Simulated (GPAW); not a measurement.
# HgBr2 (2H monolayer): G0W0 with GPAW, start to end

Aim: the G0W0 gap of HgBr2 (2H monolayer) on PBE, step by step.

Method: PBE and many-body steps on it, plane waves, in GPAW 26.7.0.

**1. Starting point**

The cell holds 3 atoms: 1 Hg and 2 Br. Its edges and angles: a = 3.307 Å, b = 3.307 Å, c = 14.200 Å, α = 90.0°, β = 90.0°, γ = 120.0°. Vacuum lies along c.

The start is a generated structure, not a measured one. Spin-orbit coupling is left out unless a step names it.

**2. Relaxation**

This step: GPAW 26.7.0; DFT, PBE, plane waves, PAW.

A relaxation at this level of theory: leftover forces would pass straight into the levels.

The input, run.py:

```python
import json
import numpy as np
from gpaw.mpi import world
from ase import Atoms
from ase.constraints import FixSymmetry
from ase.filters import FrechetCellFilter
from ase.optimize import BFGS
from gpaw import GPAW, PW, FermiDirac

atoms = Atoms(['Hg', 'Br', 'Br'],
    cell=[[3.3070190400, 0.0000000000, 0.0000000000],
      [-1.6535095200, 2.8639624994, 0.0000000000],
      [0.0000000000, 0.0000000000, 14.2000000000]],
    scaled_positions=[[0.3333333333, 0.6666666667, 0.5000000000],
      [0.6666666667, 0.3333333333, 0.6136936789],
      [0.6666666667, 0.3333333333, 0.3863063211]],
    pbc=(True, True, False))
atoms.set_constraint(FixSymmetry(atoms))
atoms.calc = GPAW(mode=PW(550),
    xc='PBE',
    kpts={'size': (9, 9, 1), 'gamma': True},
    occupations=FermiDirac(0.02),
    convergence={'density': 1e-5},
    txt='relax.txt')
steps = []
opt = BFGS(FrechetCellFilter(atoms, mask=[1, 1, 0, 0, 0, 1]), logfile='bfgs.log')
opt.attach(lambda: steps.append([atoms.get_potential_energy(), atoms.cell[:], atoms.positions.copy(), atoms.get_forces()]))
converged = opt.run(fmax=0.03, steps=50)
res = {'converged': bool(converged), 'steps': steps, 'cell': atoms.cell[:], 'frac': atoms.get_scaled_positions()}

if world.rank == 0:
    with open('result.json', 'w') as f:
        json.dump(res, f, default=lambda x: x.tolist())
```

Command:

```
> mpirun -n 4 gpaw python run.py
```

Numbers of over 12 decimals in the logs are rounded to 6 here.

What it wrote:

```text
Step     Time          Energy          fmax
BFGS:    0        -1.726936        6.449925
BFGS:    1        -3.369315        4.299315
BFGS:    2        -4.775719        1.805617
[...]
BFGS:    9        -5.243845        0.095702
BFGS:   10        -5.245452        0.014010
```

It took 1.7 min on 4 MPI ranks of Arm Neoverse V1, shared host; peak memory 1.2 GiB.

Relaxation path:

| step | energy less that of the first step (eV) | largest force (eV/Å) |
| --- | --- | --- |
| 1 | 0.0000 | 5.4682 |
| 2 | -1.6424 | 3.1186 |
| 3 | -3.0488 | 0.6650 |
| 4 | -3.3349 | 0.1090 |
| 5 | -3.4047 | 0.4291 |
| 6 | -3.4238 | 0.5180 |
| 7 | -3.4455 | 0.5439 |
| 8 | -3.4780 | 0.4659 |
| 9 | -3.5063 | 0.2465 |
| 10 | -3.5169 | 0.0441 |
| 11 | -3.5185 | 0.0059 |

The atoms that moved most (Å):

| atom | dx | dy | dz | length |
| --- | --- | --- | --- | --- |
| Br2 | 0.000 | 0.000 | 0.154 | 0.154 |
| Br3 | 0.000 | 0.000 | -0.154 | 0.154 |

Final coordinates:

```cif
data_structure
_symmetry_space_group_name_H-M 'P 1'
_symmetry_Int_Tables_number 1
_cell_length_a 3.9786
_cell_length_b 3.9786
_cell_length_c 14.2000
_cell_angle_alpha 90.000
_cell_angle_beta 90.000
_cell_angle_gamma 120.000
_cell_volume 194.66
loop_
_atom_site_label
_atom_site_type_symbol
_atom_site_fract_x
_atom_site_fract_y
_atom_site_fract_z
_atom_site_occupancy
Hg1 Hg 0.33333 0.66667 0.50000 1
Br2 Br 0.66667 0.33333 0.62457 1
Br3 Br 0.66667 0.33333 0.37543 1
```

**3. Ground state**

The ground-state density comes first.

The input, run.py:

```python
import json
import numpy as np
from gpaw.mpi import world
from ase import Atoms
from gpaw import GPAW, PW, FermiDirac

atoms = Atoms(['Hg', 'Br', 'Br'],
    cell=[[3.9785518695, 0.0000000000, 0.0000000000],
      [-1.9892759348, 3.4455269893, 0.0000000000],
      [0.0000000000, 0.0000000000, 14.2000000000]],
    scaled_positions=[[0.3333333333, 0.6666666667, 0.5000000000],
      [0.6666666667, 0.3333333333, 0.6245691409],
      [0.6666666667, 0.3333333333, 0.3754308591]],
    pbc=(True, True, False))
calc = GPAW(mode=PW(450),
    xc='PBE',
    kpts={'size': (9, 9, 1), 'gamma': True},
    occupations=FermiDirac(0.001),
    nbands=-7,
    convergence={'density': 1e-6, 'bands': -3},
    maxiter=100,
    txt='gs.txt')
atoms.calc = calc
res = {'energy': atoms.get_potential_energy()}
kpts = calc.get_ibz_k_points()
res['kpts'] = kpts
res['eigenvalues'] = [calc.get_eigenvalues(kpt=k) for k in range(len(kpts))]
res['n_electrons'] = calc.get_number_of_electrons()
calc.write('gs.gpw')

if world.rank == 0:
    with open('result.json', 'w') as f:
        json.dump(res, f, default=lambda x: x.tolist())
```

Command:

```
> mpirun -n 4 gpaw python run.py
```

What it wrote:

```text
__  _  _
 | _ |_)|_||  |
 |__||  | ||/\| - 26.7.0

Input parameters:
  mode=PW(ecut=450.000000),
  convergence={'density': 1e-06, 'bands': -3},
  kpts=MonkhorstPack(size=(9, 9, 1), gamma=True),
  maxiter=100,
  nbands=-7,
  occupations=Occupations(name='fermi-dirac', width=0.001, fixmagmom=False),
  xc=XC(name='PBE')
  [... matrices ...]
Diagonalizing LCAO Hamiltonian
Converting LCAO to pw mode

            Br

        Hg

            Br

Atoms  # Å, Bohr magnetons
|   | symbol |         x |        y |        z |    initial magnetic moments |
| 0 |     Hg | -0.000000 | 2.297018 | 7.100000 | ( 0.0000,  0.0000,  0.0000) |
| 1 |     Br |  1.989276 | 1.148509 | 8.868882 | ( 0.0000,  0.0000,  0.0000) |
| 2 |     Br |  1.989276 | 1.148509 | 5.331118 | ( 0.0000,  0.0000,  0.0000) |

Unit cell  # Å
| periodic |         x |        y |         z |   lengths |     angles |
|      yes |  3.978552 | 0.000000 |  0.000000 |  3.978552 |  90.000000 |
|      yes | -1.989276 | 3.445527 |  0.000000 |  3.978552 |  90.000000 |
|       no |  0.000000 | 0.000000 | 14.200000 | 14.200000 | 120.000000 |

Number of symmetries: 12
Symmetry operations  # r_c * U_cc + t_c -> r_c
|    | kind |            matrix            |
|  0 |  σ   |  1, 1, 0,  0,-1, 0,  0, 0, 1 |
|  1 |  C2  |  1, 1, 0,  0,-1, 0,  0, 0,-1 |
|  2 |  E   |  1, 0, 0,  0, 1, 0,  0, 0, 1 |
|  3 |  σ   |  1, 0, 0,  0, 1, 0,  0, 0,-1 |
|  4 |  C3  |  0, 1, 0, -1,-1, 0,  0, 0, 1 |
|  5 |  S3  |  0, 1, 0, -1,-1, 0,  0, 0,-1 |
|  6 |  σ   |  0,-1, 0, -1, 0, 0,  0, 0, 1 |
|  7 |  C2  |  0,-1, 0, -1, 0, 0,  0, 0,-1 |
|  8 |  σ   | -1, 0, 0,  1, 1, 0,  0, 0, 1 |
|  9 |  C2  | -1, 0, 0,  1, 1, 0,  0, 0,-1 |
| 10 |  C3  | -1,-1, 0,  1, 0, 0,  0, 0, 1 |
| 11 |  S3  | -1,-1, 0,  1, 0, 0,  0, 0,-1 |

BZ-sampling:
  Number of BZ points: 81
  Number of IBZ points: 12

  Monkhorst-Pack size: [9, 9, 1]
  Monkhorst-Pack shift: [0, 0, 0]

K-points  # in reciprocal-cell coordinates
|     |                                coordinates |     weight |
|   0 | (  0.00000000,   0.00000000,   0.00000000) | 0.01234568 |
|   1 | (  0.11111111,   0.00000000,   0.00000000) | 0.07407407 |
|   2 | (  0.22222222,  -0.11111111,   0.00000000) | 0.07407407 |
|   3 | (  0.22222222,   0.00000000,   0.00000000) | 0.07407407 |
|   4 | (  0.33333333,  -0.11111111,   0.00000000) | 0.14814815 |
|   5 | (  0.33333333,   0.00000000,   0.00000000) | 0.07407407 |
|   6 | (  0.33333333,   0.33333333,   0.00000000) | 0.02469136 |
|   7 | (  0.44444444,  -0.22222222,   0.00000000) | 0.07407407 |
|   8 | (  0.44444444,  -0.11111111,   0.00000000) | 0.14814815 |
|   9 | (  0.44444444,   0.00000000,   0.00000000) | 0.07407407 |
| ... |                                            |            |
|  11 | (  0.44444444,   0.44444444,   0.00000000) | 0.07407407 |

Plane wave coefficients: 4245
Cutoff: 450.000000 eV

Spin-components: 1 (collinear spins)
Bands:           23
Projectors:      16
Spin-degeneracy: 2
Datatype:        complex128

  Storage: CPU
  Wave functions: 18_498_624 bytes (4_624_656 per core)
  Projectors: 18_498_624 bytes (4_624_656 per core)
  [... matrices ...]
Parallelization:
  kpt:    4
  domain: 1
  band:   1

Density:
  Valence electrons: 32.0
  Components: 1
  Grid points: [20 20 70]
  Charge: 0.0  # |e|

Potential:
  Grid points: [20 20 70]

species:
  Hg:
    name:    Mercury
    Z:       80.0
    valence: 18
    core:    62
    charge:  0.0  # [|e|]
    compensation charges:
      type: gauss
      rc: 0.41  # [Å]
      lmax: 2
    cutoffs:
      filter: 2.17  # [Å]
      core: 2.06  # [Å]
    projectors
    | kind |    occ | energy [eV] | rcut [Å] |
    |   6s |  2.000 |      -6.783 |    1.307 |
    |   5p |  6.000 |     -66.572 |    1.291 |
    |   6p |  0.000 |      -1.056 |    1.291 |
    |   5d | 10.000 |      -9.891 |    1.302 |
    |    s |        |      20.429 |    1.307 |
    |    d |        |      17.320 |    1.302 |

    Using partial waves for Hg as LCAO basis

  Br:
    name:    Bromine
    Z:       35.0
    valence: 7
    core:    28
    charge:  0.0  # [|e|]
    compensation charges:
      type: gauss
      rc: 0.35  # [Å]
      lmax: 2
    cutoffs:
      filter: 1.98  # [Å]
      core: 2.38  # [Å]
    projectors
    | kind |    occ | energy [eV] | rcut [Å] |
    |   4s |  2.000 |     -20.121 |    1.111 |
    |   4p |  5.000 |      -7.861 |    1.111 |
    |    s |        |       7.091 |    1.111 |
    |    p |        |      19.351 |    1.111 |
    |    d |        |       0.000 |    1.111 |

    Using partial waves for Br as LCAO basis

Reference energy: -674960.274186  # eV

eigensolver:
  PPCG
  Converge bands: -3
  niter=2

density mixing:
  MSR1-Mixer
  Pratt-step length: 0.05
  Maximum mixing coefficient: 0.75
  Old densities: 10
  SVD Regularization: 0.005
  Good broyden scale: 1.0
  Trust region scale: 1.0
  Backstep threshold: 4.0
  History deletion threshold: 6.0
  Fourier metric: weight=20.0, sigma=0.015

occupation numbers:
  Fermi-Dirac:
    width: 0.0010  # eV

poisson solver:
  ecut: 3600.000000  # eV

xc functional:
  name: PBE with 2 nearest neighbor stencil

Initialization done in: 0.981 s

convergence criteria:
- Maximum integral of absolute [dens]ity change: 1e-06 electrons / valence electron
- Maximum [total energy] change in last 3 cyles: 0.0005 eV / valence electron
- Maximum integral of absolute [eigenst]ate change: 4e-08 eV^2 / valence electron
maximum number of iterations: 100

SCF iterations
|iter     |     time |      energy | eigst |  dens |
|iter:   1|  |   -5.711697 | +0.43 |       |
|iter:   2|  |   -5.554010 | +0.11 | -1.30 |
|iter:   3|  |   -5.205900 | -0.88 | -1.35 |
|iter:   4|  |   -5.226320 | -2.35 | -1.90 |
|iter:   5|  |   -5.230733 | -2.71 | -2.34 |
|iter:   6|  |   -5.230957c| -3.77 | -3.19 |
|iter:   7|  |   -5.231013c| -4.20 | -3.77 |
|iter:   8|  |   -5.231016c| -4.89 | -4.19 |
|iter:   9|  |   -5.231017c| -5.28 | -4.82 |
|iter:  10|  |   -5.231017c| -5.89 | -5.26 |
|iter:  11|  |   -5.231017c| -6.31 | -5.66 |
|iter:  12|  |   -5.231017c| -6.90 | -6.15c|
|iter:  13|  |   -5.231017c| -7.54c| -6.64c|

Converged in 13 steps
SCF loop duration: 6.133 s (0.472 s/step)
Energy contributions relative to reference atoms: (reference = -674960.274186)
  [... matrices ...]
Energy contributions:
  Kinetic:          32.822056
  Coulomb:         -27.513570
  Zero:             -2.300924
  External:          0.000000
  Xc:               -8.238579
  Entropy:          -0.000000
  Spinorbit:         0.000000
  ----------------------------
  Free energy:      -5.231017
  Extrapolated:     -5.231017

dipole moment: (0.656495, -0.379034, -0.000020)  # |e|*Ang

Fermi level: -1.932
Eigenvalues  # (at kpt = [0.000, 0.000, 0.000])
| band index |      eig [eV] | occ [0-2] |
|          0 |       -64.829 |     2.000 |
|        ... |               |           |
|          8 |        -8.392 |     2.000 |
|          9 |        -8.392 |     2.000 |
|         10 |        -6.703 |     2.000 |
|         11 |        -3.974 |     2.000 |
|         12 |        -3.291 |     2.000 |
|         13 |        -3.291 |     2.000 |
|         14 |        -3.107 |     2.000 |
|         15 |        -3.107 |     2.000 |
|         16 |        -1.326 |     0.000 |
|         17 |         2.496 |     0.000 |
|         18 |         3.497 |     0.000 |
|         19 |         4.437 |     0.000 |
|         20 |         5.322 |     0.000 |
|         21 |         5.322 |     0.000 |
|         22 |         5.838 |     0.000 |

Gap: 1.781 eV
Transition (v -> c):
  (s=0, k=0, n=15, [0.00, 0.00, 0.00]) -> (s=0, k=0, n=16, [0.00, 0.00, 0.00])
No difference between direct/indirect transitions
vacuum-level: 4.047  # V
# Writing to gs.gpw (mode='')
  [... matrices ...]
```

The job ended after 8.9 s (4 MPI ranks; peak memory 0.77 GiB).

Numbers from this step:

* total energy: -5.231 eV
* gap: 1.781 eV
* k of the valence top: 0, 0, 0
* k of the conduction bottom: 0, 0, 0
* least direct gap: 1.781 eV

The gap is direct, at Γ.

**4. Empty states on the mesh, 6×6×1 mesh, 326 bands**

The sums over transitions need many empty states on a uniform mesh; this step solves for them.

The input, run.py:

```python
import json
import numpy as np
from gpaw.mpi import world
from gpaw import GPAW

calc = GPAW('gs.gpw').fixed_density(kpts={'size': (6, 6, 1), 'gamma': True},
    parallel={'domain': 1, 'band': 1},
    txt='nscf.txt')
calc.diagonalize_full_hamiltonian(nbands=326)
calc.write('full.gpw', mode='all')
res = {}
kpts = calc.get_ibz_k_points()
res['kpts'] = kpts
res['eigenvalues'] = [calc.get_eigenvalues(kpt=k) for k in range(len(kpts))]
res['n_electrons'] = calc.get_number_of_electrons()

if world.rank == 0:
    with open('result.json', 'w') as f:
        json.dump(res, f, default=lambda x: x.tolist())
```

Command:

```
> mpirun -n 4 gpaw python run.py
```

What it wrote:

```text
Diagonalizing LCAO Hamiltonian
Converting LCAO to pw mode
convergence criteria:
- Maximum integral of absolute [eigenst]ate change: 4e-08 eV^2 / valence electron
maximum number of iterations: 100

SCF iterations
|iter     |     time |      energy | eigst |  dens |
|iter:   1|  |             | +0.42 |       |
|iter:   2|  |             | -0.34 |       |
|iter:   3|  |             | -0.83 |       |
[...]
|iter:  12|  |             | -6.98 |       |
|iter:  13|  |             | -7.23 |       |
|iter:  14|  |             | -7.42c|       |
SCF steps: 14
  __  _  _
 | _ |_)|_||  |
 |__||  | ||/\| - 26.7.0

Input parameters:
  mode=PW(ecut=450.000000),
  convergence={'density': 1e-06, 'bands': -3},
  gpts=array([20, 20, 70]),
  kpts=MonkhorstPack(size=(6, 6, 1), gamma=True),
  maxiter=100,
  nbands=23,
  occupations=Occupations(name='fermi-dirac', width=0.001, fixmagmom=False),
  parallel={'domain': 1, 'band': 1},
  xc=XC(name='PBE')
Matrix size: 4189x4189
# Writing to full.gpw (mode='all')
  [... matrices ...]

timing:  # [seconds]
  Total: 135.588  # ━━━━━━━━━━━━━━━━━━━━━━━━━━━━━━━━━━━━━━━━━━━━━━━━━━━━━━━━━
```

Elapsed: 2.4 min, on 4 MPI ranks; peak memory 5.8 GiB.

This step gave:

| Property | Result |
| --- | --- |
| gap | 1.781 eV |
| k of the valence top | 0, 0, 0 |
| k of the conduction bottom | 0, 0, 0 |
| least direct gap | 1.781 eV |
| k points computed | 7 |
| lowest point of the top converged band, above the valence top | 79.7397 eV |

On this mesh the gap is 1.781 eV.

**5. Screening and self-energy, 6×6×1 mesh, 146 bands, screening to 48 eV**

Now the one-shot GW correction: screening in the RPA, then the self-energy of the levels asked for.

This step: G0W0 on PBE, plane waves, PAW.

The input, run.py:

```python
import json
import numpy as np
from gpaw.mpi import world
from gpaw.response.g0w0 import G0W0

gw = G0W0('full.gpw',
    filename='gw',
    kpts=[0],
    bands=(14, 18),
    ecut=48,
    nbands=146,
    truncation='2D',
    integrate_gamma='sphere',
    q0_correction=True,
    frequencies={'type': 'nonlinear', 'domega0': 0.15, 'omega2': 15.0},
    eta=0.1,
    nblocksmax=True)
gw.calculate()
res = {mode: {k: v for k, v in r.items() if k != 'sigma_eskwn'}
       for mode, r in gw.all_results.items()}

if world.rank == 0:
    with open('result.json', 'w') as f:
        json.dump(res, f, default=lambda x: x.tolist())
```

Command:

```
> mpirun -n 4 gpaw python run.py
```

What it wrote:

```text
Using integrator: PointIntegrator
NonLinearFrequencyDescriptor(from 0.000 to 110.916 eV, 183 points)
Nonperiodic BCs:  [False False  True]
Using integrator: PointIntegrator
NonLinearFrequencyDescriptor(from 0.000 to 110.916 eV, 183 points)
Nonperiodic BCs:  [False False  True]
Applying analytical 2D correction to W:
    Evaluating Gamma point contribution to W on a 23x23x1 grid
  ___  _ _ _
 |   || | | |
 | | || | | |
 |__ ||_____|
 |___|

BZ k-points: Symmetries present (total): 12

  [... matrices ...]
36 k-points: 6 x 6 x 1 Monkhorst-Pack grid + [1/12,1/12,0.000000]
7 k-points in the irreducible part of the Brillouin zone
       k-points in crystal coordinates                weights
   0:     0.00000000    0.00000000    0.00000000          1/36
   1:     0.16666667    0.00000000    0.00000000          6/36
   2:     0.33333333   -0.16666667    0.00000000          6/36
   3:     0.33333333    0.00000000    0.00000000          6/36
   4:     0.33333333    0.33333333    0.00000000          2/36
   5:     0.50000000    0.33333333    0.00000000         12/36
   6:     0.50000000    0.50000000    0.00000000          3/36

Distributing spins, k-points and bands (1 x 1 x 4) over 1 process
Number of blocks: 4

Quasi particle states:
k-points (IBZ indices): [0]
Band range: (14, 18)
  [... matrices ...]
Computational parameters:
Plane wave cut-off: 48 eV
Number of bands: 146
Coulomb cutoff: 2D
Broadening: 0.1 eV

fxc modes: GW
Kernel: RPA
Using full-frequency real axis integration
Summing all q:

Calculating screened Coulomb potential
2D Coulomb truncation
NonLinearFrequencyDescriptor(from 0.000 to 110.916 eV, 183 points)
Removing empty qpoint cache files...

Calculating chi0 body with:
    Ground state adapter containing:
    Number of spins: 1
    Number of kpoints: 36
    Number of irreducible kpoints: 7
    Number of completely occupied states: 16
    Number of partially occupied states: 16
    Occupied states memory: 6.8359375 M / cpu

    Linear response parametrization:
    q_c: [1.3877787807814457e-17, 1.3877787807814457e-17, 0.0]
    Number of frequency points: 183
    Planewave cutoff: 48.0
    Number of bands: 146
    Number of planewaves: 137
    Broadening (eta): 0.1
    comm.size: 4
    kncomm.size: 1
    blockcomm.size: 4

    Memory estimate of potentially large arrays:
        chi0_wGG: 13.102444 M / cpu
Integrating chi0 body.

Symmetries of q_c:
    Direct symmetries (Uq -> q): 12
    Indirect symmetries (TUq -> q): 12
In total 24 allowed symmetries.

  [... matrices ...]
7 groups of equivalent kpoints. 80.555556% reduction.

Integral kind: spectral function
Integrating chi0 head and wings.

Symmetries of q_c:
    Direct symmetries (Uq -> q): 12
    Indirect symmetries (TUq -> q): 12
In total 24 allowed symmetries.

  [... matrices ...]
7 groups of equivalent kpoints. 80.555556% reduction.

Integral kind: spectral function wings

Calculating chi0 body with:
    Ground state adapter containing:
    Number of spins: 1
    Number of kpoints: 36
    Number of irreducible kpoints: 7
    Number of completely occupied states: 16
    Number of partially occupied states: 16
[... the further q-points ...]

Results:
f:      Occupation numbers
eps:     KS-eigenvalues [eV]
vxc:     KS vxc [eV]
exx:     Exact exchange [eV]
sigma:   Self-energies [eV]
dsigma:  Self-energy derivatives
Z:       Renormalization factors
qp:      QP-energies [eV]

k-point 0 (0): (0.000, 0.000, 0.000)                GW
band       f     eps     vxc     exx   sigma  dsigma       Z      qp
                                                                   GW
  14   1.000  -3.107 -17.088 -20.398   2.411  -0.358   0.736  -3.769
  15   1.000  -3.107 -17.088 -20.398   2.411  -0.358   0.736  -3.769
  16   0.000  -1.326 -14.339 -11.238  -1.815  -0.286   0.778  -0.325
  17   0.000   2.496  -9.191  -5.447  -2.822  -0.218   0.821   3.253
```

It took 51 s on 4 MPI ranks; peak memory 1.6 GiB.

Numbers from this step:

```yaml
g0w0_gap_on_the_points_computed: 3.444 eV
least_direct_g0w0_gap_on_the_computed_points: 3.444 eV
z_at_the_valence_top: 0.7363
z_at_the_conduction_bottom: 0.7778
starting_gap_on_the_mesh: 1.781 eV
k_of_the_valence_top: 0, 0, 0
k_of_the_conduction_bottom: 0, 0, 0
```

The gap on the mesh goes from 1.78 eV to 3.44 eV, a correction of +1.66 eV.

Limits: finite bands, cutoff and mesh; no spin-orbit coupling. v1 is the top filled band, c1 the lowest empty one. The levels before and after the correction (eV, zero at the valence-band top of each column):

|  | conduction bottom | valence top |
| --- | --- | --- |
| Kohn-Sham | 1.78 | 0.00 |
| G0W0 | 3.44 | 0.00 |

|  | level | energy (eV) |
| --- | --- | --- |
| Kohn-Sham | Γ v2-v1 | 0.000 |
| Kohn-Sham | Γ c1 | 1.781 |
| Kohn-Sham | Γ c2 | 5.603 |
| G0W0 | Γ v2-v1 | 0.000 |
| G0W0 | Γ c1 | 3.444 |
| G0W0 | Γ c2 | 7.022 |

**6. Where the time went**

Times are wall times on 4 MPI ranks of Arm Neoverse V1, shared host, good to a factor of about two.

| step | time | share | memory (GiB) |
| --- | --- | --- | --- |
| relaxation | 1.7 min | 33 % | 1.2 |
| ground state | 8.9 s | 3 % | 0.77 |
| empty states on the mesh | 2.4 min | 47 % | 5.8 |
| screening and self-energy | 51 s | 17 % | 1.6 |

**7. Results**

| Item | Value |
| --- | --- |
| PBE gap | 1.78 eV, direct |
| G0W0 gap on the mesh | 3.44 eV |
| GW settings | 6×6×1 mesh, 146 bands, screening to 48 eV, full frequency, Hilbert transform |
| known limits | not at the basis limit; no spin-orbit coupling |

In words: G0W0 moves the gap on the mesh from 1.78 eV to 3.44 eV (+1.66 eV), with Z of 0.74 and 0.78 at the edges. Only 1 of the mesh's irreducible points was corrected, so a valley elsewhere could overtake. Bands and cutoff are finite, so the gap is not at the basis limit. The miss can reach some tenths of an eV and take either sign; the mesh is an error of its own. These stock PAW sets were not made for GW; the filled d or f shell of Br lies in the frozen core, which bears on start and correction. In the G0W0 run levels were corrected at 1 k point alone, so a gap called «on the mesh» is the least over those, and an edge elsewhere would be missed. The many-body steps are scalar-relativistic: spin-orbit coupling is not in them.

[Paths, hosts, dates, memory and timing lines, banners, echoed tables and standing remarks are left out of the program output.]

[Logs are printed without paths, hosts, clocks, repeated set-up lines and the standing remarks that a program may print on its own settings, such as how far it seeks lower states.]

[Runs of the session that timed out or met a known fault of the program may be left out.]

[Hosts, paths, dates, database ids (printed as entryN), source tags and the programs' standing remarks are cut or masked in the printed files.]
